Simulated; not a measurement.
Entries from a set of simulations; values are calculated unless marked as measured.

```
! title: SiC (honeycomb monolayer): band gap by G0W0 on PBE
! method: DFT, PBE, plane waves, PAW (and 1 further level or step)
! program: unnamed code
! settings of one run: cutoff 420 eV, 9×9×1 k-mesh, smearing width 0.02 eV, default PAW
! cost: 2 runs, 27 s in all on 1 × NVIDIA H100 80GB HBM3 (shared by 3 runs) with 3 threads of AMD EPYC 7R13 (Zen 3), shared host (the runs of this entry)
! notes: The program’s warnings: structure snapped to symmetry and xc potential rough in thin density. The structure was relaxed with PBE. From 86 bands and 33 eV to 931 bands and 165 eV the gap moves by 4.106 − 3.818 = +0.288 eV (rung by rung 3.818, 3.916, 4.033, 4.106 eV); bands and screening cutoff rise together, so their parts are not told apart. A line in one over the bands through the two highest rungs gives 4.106 + (4.106 − 4.033) × 508 / (931 − 508) = 4.194 eV, and through the pair below 4.033 + (4.033 − 3.916) × 238 / (508 − 238) = 4.136 eV. The two differ by 0.058 eV, not under the 0.030 eV asked, so the law does not hold well over these rungs and the limit is not known. [rest of the remark cut]
! PBE gap over mesh and path: 2.544 eV, from k = (0.333, 0.333, 0.000) to k = (0.500, 0.000, 0.000)
! G0W0@PBE gap over 9 of 12 irreducible mesh points: 4.033 eV, direct, at k = (0.333, 0.333, 0.000)
! GW settings: 9×9×1 mesh, 504 empty bands, screening to 110 eV
! known limits: finite bands, screening cutoff and k mesh; no spin-orbit coupling in G0W0; screening cutoff under 40 eV in some runs; crude mesh
CELL_PARAMETERS angstrom
3.09658 0.00000 0.00000
-1.54829 2.68172 0.00000
0.00000 0.00000 23.20000
ATOMIC_POSITIONS crystal
Si 0.33333 0.66667 0.50000
C 0.66667 0.33333 0.50000
```

[Paths, hosts, dates, memory and timing lines, banners, echoed tables and standing remarks are left out of the program output.]

[Logs are printed without paths, hosts, clocks, repeated set-up lines and the standing remarks that a program may print on its own settings, such as how far it seeks lower states.]

[Runs of the session that timed out or met a known fault of the program may be left out.]

[Cells called generated may have been cut or substituted from an entry of the Crystallography Open Database or the Materials Project.]

[Hosts, paths, dates, database ids (printed as entryN), source tags and the programs' standing remarks are cut or masked in the printed files.]
